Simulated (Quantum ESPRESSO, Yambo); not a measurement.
# A GW chain in Yambo: CdCl2 (1T monolayer), part 2 of 2

Aim: the G0W0 gap of CdCl2 (1T monolayer) on PBE, step by step.

Quantum ESPRESSO 7.5 and Yambo 5.3.0; PBE and many-body steps on it, plane waves. Known limits of the many-body steps: not at the basis limit; d shell near the gap, gap tends to lie low; no spin-orbit coupling.

So far. Step 3 (Bands along the symmetry lines): The gap is 3.903 eV, as in the run before at this level. Step 4 (Empty states on the mesh, 6×6×1 mesh, 280 bands): On this mesh the gap is 3.903 eV.

## Step 5: Conversion and set-up

This step: Yambo 5.3.0; conversion and set-up on PBE, plane waves, norm-conserving pseudopotentials.

The states are converted to the many-body program's format and the q mesh is built.

On the command line:

```bash
$ (cd o/x.save; p2y > p2y.log; mv SAVE ../..); yambo > setup.log
```

What it wrote:

```text
 Yambo, version 5.3.0

 [02] CORE Variables Setup
 =========================

  [02.01] Unit cells
  ==================

  Cell kind             :  HCP
  Atoms in the cell     :  Cd  Cl
  number of Cd atoms    :  1
  number of Cl atoms    :  2

  List of atomic masses
  Mass of Cd    :  112.4100
  Mass of Cl    :  35.45000

  List of atomic coordinates    : [cc]
  Cd1       :   0.00000   0.00000  14.17295  order 1
  Cl1       : -0.49493E-09   4.2602       16.888      order 2
  Cl2       :   3.68945   2.13010  11.45837  order 3

  Alat factors          :   7.37890   6.39031  28.34589 [a.u.]
  Direct lattice volume :   1336.61    [a.u.]
  Direct lattice vectors:  A[ 1 ]  A[ 2 ]  A[ 3 ]
   A[ 1 ]:   1.0000      0.29572E-10   0.0000      [iru]
    7.3789      0.18897E-09   0.0000      [cc]
   A[ 2 ]: -0.500000  1.000000  0.000000  [iru]
  -3.689448  6.390312  0.000000  [cc]
   A[ 3 ]:  0.000000  0.000000  1.000000  [iru]
    0.00000   0.00000  28.34589  [cc]

  Recip. lattice volume :  0.185582 [a.u.]
  Recip. lattice vectors:  B[ 1 ]  B[ 2 ]  B[ 3 ]
   B[ 1 ]:  1.000000  0.500000  0.000000  [iku]
   0.851507  0.491618 -0.000000  [cc]
   B[ 2 ]: -0.29572E-10   1.0000       0.0000      [iku]
  -0.25181E-10  0.98324       0.0000      [cc]
   B[ 3 ]:  0.000000  0.000000  1.000000  [iku]
   0.000000 -0.000000  0.221661  [cc]

  [02.02] Symmetries
  ==================

  Inversion symmetry    : yes
  Spatial inversion     : yes
  Inversion index       :   7
  K-space Time-reversal : no
  Magnetic symmetries   : no
  Group table correct   : yes
  Symmetries units      :  [cc]

   [S  1]:   1.0000      0.12911E-26   0.0000     -0.10383E-15   1.0000       0.0000       0.0000       0.0000       1.0000
   [S  2]:   1.0000      0.51220E-10   0.0000      0.59144E-10  -1.0000       0.0000       0.0000       0.0000      -1.0000
   [S  3]: -0.500000  0.866025  0.000000 -0.866025 -0.500000  0.000000  0.000000  0.000000  1.000000
[...]
[S 11]:  0.500000  0.866025  0.000000  0.866025 -0.500000  0.000000  0.000000  0.000000  1.000000
   [S 12]:  0.500000 -0.866025  0.000000 -0.866025 -0.500000  0.000000  0.000000  0.000000  1.000000

  [02.03] Reciprocal space
  ========================

  nG shells         :   7174
  nG charge         :  164551
  nG WFs            :  24229
  nC WFs            :  20610
  G-vecs. in first 80 shells:  [ Number ]
     1    3    5    7    9   15   27   39   41
    53   65   67   79   81   93   99  111  123
   125  137  149  161  167  179  181  193  205
[...]
809   811   823   835   841   853   877   889
  ...
  Shell energy in first 80 shells:  [ mHa ]
[...]
4268.04      4350.39      4374.96      4390.19      4422.72      4448.66      4571.49      4587.41      4635.17
    4743.46      4815.10      4906.10      4955.91      4964.56      4987.76      5234.80      5298.48      5373.55
[...]
K/Q-points units:
  rlu = crystal or reduced units; cc = cartesian coordinates; iku = interal k-units

  K [1]          [rlu]:  0.000000  0.000000  0.000000
         WF components:  20595
  K [2]          [rlu]: -0.13522E-26  0.16667       0.0000
         WF components:  20610
  K [3]          [rlu]: -0.10348E-26  0.33333       0.0000
         WF components:  20584
  K [4]          [rlu]: -0.11742E-27 -0.50000       0.0000
         WF components:  20568
  K [5]          [rlu]:  0.166667  0.166667  0.000000
         WF components:  20559
  K [6]          [rlu]:  0.166667  0.333333  0.000000
         WF components:  20543
  K [7]          [rlu]:  0.333333  0.333333  0.000000
         WF components:  20568

  [02.05] Energies & Occupations
  ==============================

  [X] === General ===
  [X] Electronic Temperature                        :  0.000000  0.000000 [eV K]
  [X] Bosonic    Temperature                        :  0.000000  0.000000 [eV K]
  [X] Finite Temperature mode                       : no
  [X] El. density                                   :  0.17166E+24 [cm-3]
  [X] Fermi Level                                   : -3.590324 [eV]

  [X] === Gaps and Widths ===
  [X] Conduction Band Min                           :  3.903396 [eV]
  [X] Valence Band Max                              :  0.000000 [eV]
  [X] Filled Bands                                  :  17
  [X] Empty Bands                                   :   18  280
  [X] Direct Gap                                    :  3.903396 [eV]
  [X] Direct Gap localized at k                     :  1
  [X] Indirect Gap                                  :  3.903396 [eV]
  [X] Indirect Gap between kpts                     :  1  1
  [X] Last valence band width                       :  0.214934 [eV]
  [X] 1st conduction band width                     :  1.400817 [eV]

  E @ K [1]:  [eV]
  -100.0657  -61.1460  -61.1371  -61.1371  -13.3702  -12.8553   -6.3313   -6.3313
[...]
occ @ K [1]
[...]
E @ K [2]:  [eV]
[...]
occ @ K [2]
[...]
E @ K [3]:  [eV]
[...]
occ @ K [3]
[...]
E @ K [4]:  [eV]
[...]
occ @ K [4]
[...]
E @ K [5]:  [eV]
[...]
occ @ K [5]
[...]
E @ K [6]:  [eV]
[...]
occ @ K [6]
[...]
E @ K [7]:  [eV]
[...]
occ @ K [7]
[...]
0.000000  0.000000  0.000000  0.000000  0.000000  0.000000  0.000000  0.000000
   0.000000  0.000000  0.000000  0.000000  0.000000  0.000000  0.000000  0.000000

 [03] Transferred momenta grid and indexing
 ==========================================

 IBZ Q-points                                      :   7
 BZ  Q-points                                      :   36

 K/Q-points units:
 rlu = crystal or reduced units; cc = cartesian coordinates; iku = interal k-units

 Q [1]          [rlu]:  0.000000  0.000000  0.000000
 Q [2]          [rlu]: -0.19982E-16  0.16667       0.0000
 Q [3]          [rlu]: -0.39965E-16  0.33333       0.0000
 Q [4]          [rlu]:  0.59947E-16 -0.50000       0.0000
 Q [5]          [rlu]:  0.166667  0.166667  0.000000
 Q [6]          [rlu]:  0.166667  0.333333  0.000000
 Q [7]          [rlu]:  0.333333  0.333333  0.000000

  [03.01] X indexes
  =================

   [03.01.01] Sigma indexes
   ========================

 [06] Game Over & Game summary
```

## Step 6: Screening and self-energy, 6×6×1 mesh, 280 bands, screening to 163.3 eV

Now the one-shot GW correction: screening in the RPA, then the self-energy of the levels asked for.

This step: G0W0 on PBE, plane waves, norm-conserving pseudopotentials.

Contents of gw3.in:

```
HF_and_locXC
gw0
dyson
ppa
em1d
rim_cut
rim_w
RandQpts= 3000000
RandGvec= 100 RL
CUTGeo= "slab z"
RandGvecW= 9 RL
EXXRLvcs= 94 Ry
VXCRLvcs= 376 Ry
Chimod= "HARTREE"
% BndsRnXp
 1 | 280 |
%
NGsBlkXp= 12 Ry
% LongDrXp
 1 | 1 | 0 |
%
% GbndRnge
 1 | 280 |
%
DysSolver= "n"
ExtendOut
PPAPntXp= 27.21138 eV
% QPkrange
 1 | 1 | 16 | 19 |
%
```

On the command line:

```bash
$ OMP_NUM_THREADS=1 mpirun -n 4 yambo -F gw3.in -J gw3 -C gw3 > gw3.log
```

What it wrote:

```text
 Yambo, version 5.3.0

 [02] CORE Variables Setup
 =========================

  [... cell, symmetries and grids as in the set-up ...]

  [02.05] Energies & Occupations
  ==============================

  [X] === General ===
  [X] Electronic Temperature                        :  0.000000  0.000000 [eV K]
  [X] Bosonic    Temperature                        :  0.000000  0.000000 [eV K]
  [X] Finite Temperature mode                       : no
  [X] El. density                                   :  0.17166E+24 [cm-3]
  [X] Fermi Level                                   : -3.590324 [eV]

  [X] === Gaps and Widths ===
  [X] Conduction Band Min                           :  3.903396 [eV]
  [X] Valence Band Max                              :  0.000000 [eV]
  [X] Filled Bands                                  :  17
  [X] Empty Bands                                   :   18  280
  [X] Direct Gap                                    :  3.903396 [eV]
  [X] Direct Gap localized at k                     :  1
  [X] Indirect Gap                                  :  3.903396 [eV]
  [X] Indirect Gap between kpts                     :  1  1
  [X] Last valence band width                       :  0.214934 [eV]
  [X] 1st conduction band width                     :  1.400817 [eV]

 [03] Transferred momenta grid and indexing
 ==========================================

 IBZ Q-points                                      :   7
 BZ  Q-points                                      :   36

 K/Q-points units:
 rlu = crystal or reduced units; cc = cartesian coordinates; iku = interal k-units

 Q [1]          [rlu]:  0.000000  0.000000  0.000000
 Q [2]          [rlu]: -0.19982E-16  0.16667       0.0000
 Q [3]          [rlu]: -0.39965E-16  0.33333       0.0000
 Q [4]          [rlu]:  0.59947E-16 -0.50000       0.0000
 Q [5]          [rlu]:  0.166667  0.166667  0.000000
 Q [6]          [rlu]:  0.166667  0.333333  0.000000
 Q [7]          [rlu]:  0.333333  0.333333  0.000000

 [04] Coloumb potential Random Integration (RIM)
 ===============================================

 Performing RIM of v_slab

  [04.01] RIM initialization
  ==========================

  * Diagonal components only detected *

  8 x (sBL volume)        :  0.041240 [a.u.]
  sBZ random points       :  3000000
  Points outside the sBZ  :  24000829
  RL volume               :  0.185582 [a.u.]
  Integrated volume       :  0.185576 [a.u.]

  [04.02] RIM integrals
  =====================

  Gamma point sphere radius             :  0.038478 [a.u.]
  Points outside the sphere             :  2398884
  [Int_sBZ(q=0) 1/q^2]*(Vol_sBZ)^(-1/3) =:  7.481087
                                 should be <:  7.795600

  Summary of Coulomb integrals for non-metallic bands |Q|[au] RIM/Bare

  Q [1] 0.100000E-4 0.959655 * Q [2] 0.163873 0.993951
  Q [5] 0.283836 1.023601 * Q [3] 0.327745 1.022738
  Q [6] 0.433566 1.017396 * Q [4] 0.491618 1.014567
  Q [7] 0.567672 1.011260
  Non-periodic chartesian directions : none
  Optical renormalization            :  28.34589 [au]
  Polarizability dimension           : length

 [05] Coloumb potential CutOffslab
 =================================

 Cut directionsZ
 Slab Cutoff:Z
 Symmetry test passed : yes

 [06] Dipoles
 ============

  [06.01] Setup: observables and procedures
  =========================================

  [WARNING] [x,Vnl] slows the Dipoles computation. To neglect it rename the ns.kb_pp file

 [07] Dynamic Dielectric Matrix (PPA)
 ====================================

 [WR./gw3//ndb.pp]---------------------------------------------------------------
  Brillouin Zone Q/K grids (IBZ/BZ)                :    7   36    7   36
  RL vectors                                       :  24237 [WF]
  Coulomb cutoff potential                         : slab z
  Electronic Temperature                           :  0.000000 [K]
  Bosonic    Temperature                           :  0.000000 [K]
  PPA    diel. fun.  energies                      : Perdew, Burke & Ernzerhof(X)+Perdew, Burke & Ernzerhof(C)
  wavefunctions                                    : Perdew, Burke & Ernzerhof(X)+Perdew, Burke & Ernzerhof(C)
  Global Gauge                                     : length
  X matrix size                                    :   913
  X band range                                     :    1  280
  X e/h energy range                               : -1.000000 -1.000000 [eV]
  X Time ordering                                  : R
  X Hxc Kernel                                     : HARTREE
  X Drude frequency                                :  0.000000  0.000000
  X poles                                          :  100.0000 [o/o]
  RL vectors in the sum                            :  24237
  [r,Vnl] included                                 : yes
  Field direction                                  :  0.707107E-5  0.707107E-5   0.00000
  BZ energy Double Grid                            : no
  BZ energy DbGd points                            : 0
  BZ Q point size factor                           : -1.000000
  X Optical Averaged directions                    : none

 [08] Local Exchange-Correlation + Non-Local Fock
 ================================================

 [VXC] Plane waves :  164551
 [EXS] Plane waves :  20607

 QP @ state[ 1 ] K range:  1  1
 QP @ state[ 1 ] b range:  16  19

 [xc] Functional : Perdew, Burke & Ernzerhof(X)+Perdew, Burke & Ernzerhof(C)
 [xc] LIBXC used to calculate xc functional
  PP Number of Atomic Species                      :  2
  NLCC RL compoments                               :  164551
  PP Number of Atomic Species                      :  2
  NLCC RL compoments                               :  164551

 [xc] E_xc :  -21.15709 [Ha]
      E_xc :  -42.31419 [Ry]

  Local XC kind (lXC) : Perdew, Burke & Ernzerhof(X)+Perdew, Burke & Ernzerhof(C)
  Non-Local XC kind (nlXC) : Hartree-Fock

  Corrections @ K [1] :  [eV]
 <16|nlXC|16> = -20.33684 -0.40962E-17 <16|lXC|16> = -16.08492 -0.94515E-32
 <17|nlXC|17> = -20.33684  0.10497E-16 <17|lXC|17> = -16.08492  0.37763E-15
 <18|nlXC|18> = -7.471636 -0.18808E-18 <18|lXC|18> = -11.55464  0.83765E-27
 <19|nlXC|19> = -4.500408 -0.14342E-17 <19|lXC|19> = -8.551510  0.94408E-16

 [09] Dyson equation: Newton solver
 ==================================

  [09.01] RIM-W interpolation
  ===========================

  [WARNING] RIM-W works only for 2D semiconductors with slab cutoff
  Found compatible q grid: 2D
  q_min[ 1 ]:  0.16667      0.13143E-11   0.0000     [rlu]
   0.166667  0.083333  0.000000 [iku]
  q_min[ 2 ]:  0.19982E-16  0.16667       0.0000     [rlu]
  -0.49286E-11  0.16667       0.0000     [iku]
  G-vectors :   9
  G-vectors loaded:   61
  Number of interpolated frequencies:  2

  Evaluating coefficients q = 0
  Evaluating coefficients q = 0

  [09.02] RIM-W integrals
  =======================

  8 x (sBL volume)        :  0.041240 [a.u.]
  sBZ random points       :  3000000
  Points outside the sBZ  :  24000829
  RL volume               :  0.185582 [a.u.]
  Integrated volume       :  0.185576 [a.u.]

  [09.03] RIM integrals
  =====================

  Comparison between head Wc = W - v averages: < Wc > [au] RIM-W/RIM

   < -Wc [Q = 1] > 0.151665E-1 0.884583E-5 * < -Wc [Q = 2] > 0.003615 0.003488
   < -Wc [Q = 3] > 0.751384E-3 0.740153E-3 * < -Wc [Q = 4] > 0.270326E-3 0.267804E-3
   < -Wc [Q = 5] > 0.001066 0.001048 * < -Wc [Q = 6] > 0.376570E-3 0.373170E-3
   < -Wc [Q = 7] > 0.188223E-3 0.187354E-3

  Comparison between head Wc = W - v averages: < Wc > [au] RIM-W/RIM

   < -Wc [G = 1,G`=0] > 0.151665E-1 0.884583E-5 * < -Wc [G = 2,G`=0] >-0.001325 0.000000
   < -Wc [G = 3,G`=0] >-0.001325 0.000000 * < -Wc [G = 4,G`=0] > 0.207946E-4  0.00000
   < -Wc [G = 5,G`=0] > 0.207976E-4  0.00000 * < -Wc [G = 6,G`=0] > 0.777199E-4  0.00000
   < -Wc [G = 7,G`=0] > 0.777185E-4  0.00000 * < -Wc [G = 8,G`=0] >-0.192190E-4  0.00000
   < -Wc [G = 9,G`=0] >-0.192193E-4  0.00000

 [10] G0W0 (W PPA)
 =================

 [  GW  ] Bands range     :    1  280
 [GW/PPA] G damping       :  0.100000 [eV]

 QP @ state[ 1 ] K range:  1  1
 QP @ state[ 1 ] b range:  16  19

  Sc/G bands                                       :    1  280
  Sc/G damping                                     :  0.100000 ev
  Sc bands terminator                              : no
  Sx RL components                                 :  20607

  QP @ state[ 1 ] K range                          :  1  1
  QP @ state[ 1 ] b range                          :  16  19
  GF energies kind                                 : Perdew, Burke & Ernzerhof(X)+Perdew, Burke & Ernzerhof(C)
  GF WF`s kind                                     : Perdew, Burke & Ernzerhof(X)+Perdew, Burke & Ernzerhof(C)
  Xs energies kind                                 : Perdew, Burke & Ernzerhof(X)+Perdew, Burke & Ernzerhof(C)
  Xs WF`s kind                                     : Perdew, Burke & Ernzerhof(X)+Perdew, Burke & Ernzerhof(C)

 [14] Game Over & Game summary
```

This step gave:

```yaml
g0w0_gap_on_the_points_computed: 6.700 eV
starting_gap_on_the_mesh: 3.903 eV
k_of_the_valence_top: 0, 0, 0
k_of_the_conduction_bottom: 0, 0, 0
least_direct_g0w0_gap_on_the_computed_points: 6.700 eV
z_at_the_valence_top: 0.8023
z_at_the_conduction_bottom: 0.8456
```

The gap on the mesh goes from 3.90 eV to 6.70 eV, a correction of +2.80 eV.

Limits: finite bands, cutoff and mesh; d shell near the gap, gap tends to lie low; no spin-orbit coupling. v1 is the top filled band, c1 the lowest empty one. The levels before and after the correction (eV, zero at the valence-band top of each column):

```
           conduction bottom  valence top
Kohn-Sham               3.90         0.00
     G0W0               6.70         0.00
```

|  | level | energy (eV) |
| --- | --- | --- |
| Kohn-Sham | Γ v2-v1 | 0.000 |
| Kohn-Sham | Γ c1 | 3.903 |
| Kohn-Sham | Γ c2 | 6.252 |
| G0W0 | Γ v2-v1 | 0.000 |
| G0W0 | Γ c1 | 6.700 |
| G0W0 | Γ c2 | 8.886 |

## Step 7: Where the time went

Times are wall times on the hardware named with each run, good to a factor of about two.

```csv
step,time,memory (GiB)
ground state,36 s,0.77
bands along the symmetry lines,25 s,0.57
empty states on the mesh,3 min,2.2
```

## Step 8: Results

```yaml
pbe_gap: 3.90 eV, direct
g0w0_gap_on_the_mesh: 6.70 eV
gw_settings: 6×6×1 mesh, 280 bands, screening to 163.3 eV, Godby-Needs plasmon pole
known_limits: not at the basis limit; d shell near the gap, gap tends to lie low; no spin-orbit coupling
```

What this shows: G0W0 moves the gap on the mesh from 3.90 eV to 6.70 eV (+2.80 eV), with Z of 0.80 and 0.85 at the edges. Only 1 of the mesh's irreducible points was corrected, so a valley elsewhere could overtake. The dearest step here is «screening and self-energy». Bands and cutoff are finite, so the gap is not at the basis limit. The miss can reach some tenths of an eV and take either sign; the mesh is an error of its own. In the G0W0 run levels were corrected at 1 k point alone, so a gap called «on the mesh» is the least over those, and an edge elsewhere would be missed. A d shell, filled or nearly so, lies near the gap. One-shot GW converges very slowly in bands there, not always from below, and on a semilocal start the gap tends to come out low; starts rich in exact exchange can overshoot instead. The many-body steps are scalar-relativistic: spin-orbit coupling is not in them.

[Paths, hosts, dates, memory and timing lines, banners, echoed tables and standing remarks are left out of the program output.]

[Logs are printed without paths, hosts, clocks, repeated set-up lines and the standing remarks that a program may print on its own settings, such as how far it seeks lower states.]

[Runs of the session that timed out or met a known fault of the program may be left out.]

[Hosts, paths, dates, database ids (printed as entryN), source tags and the programs' standing remarks are cut or masked in the printed files.]
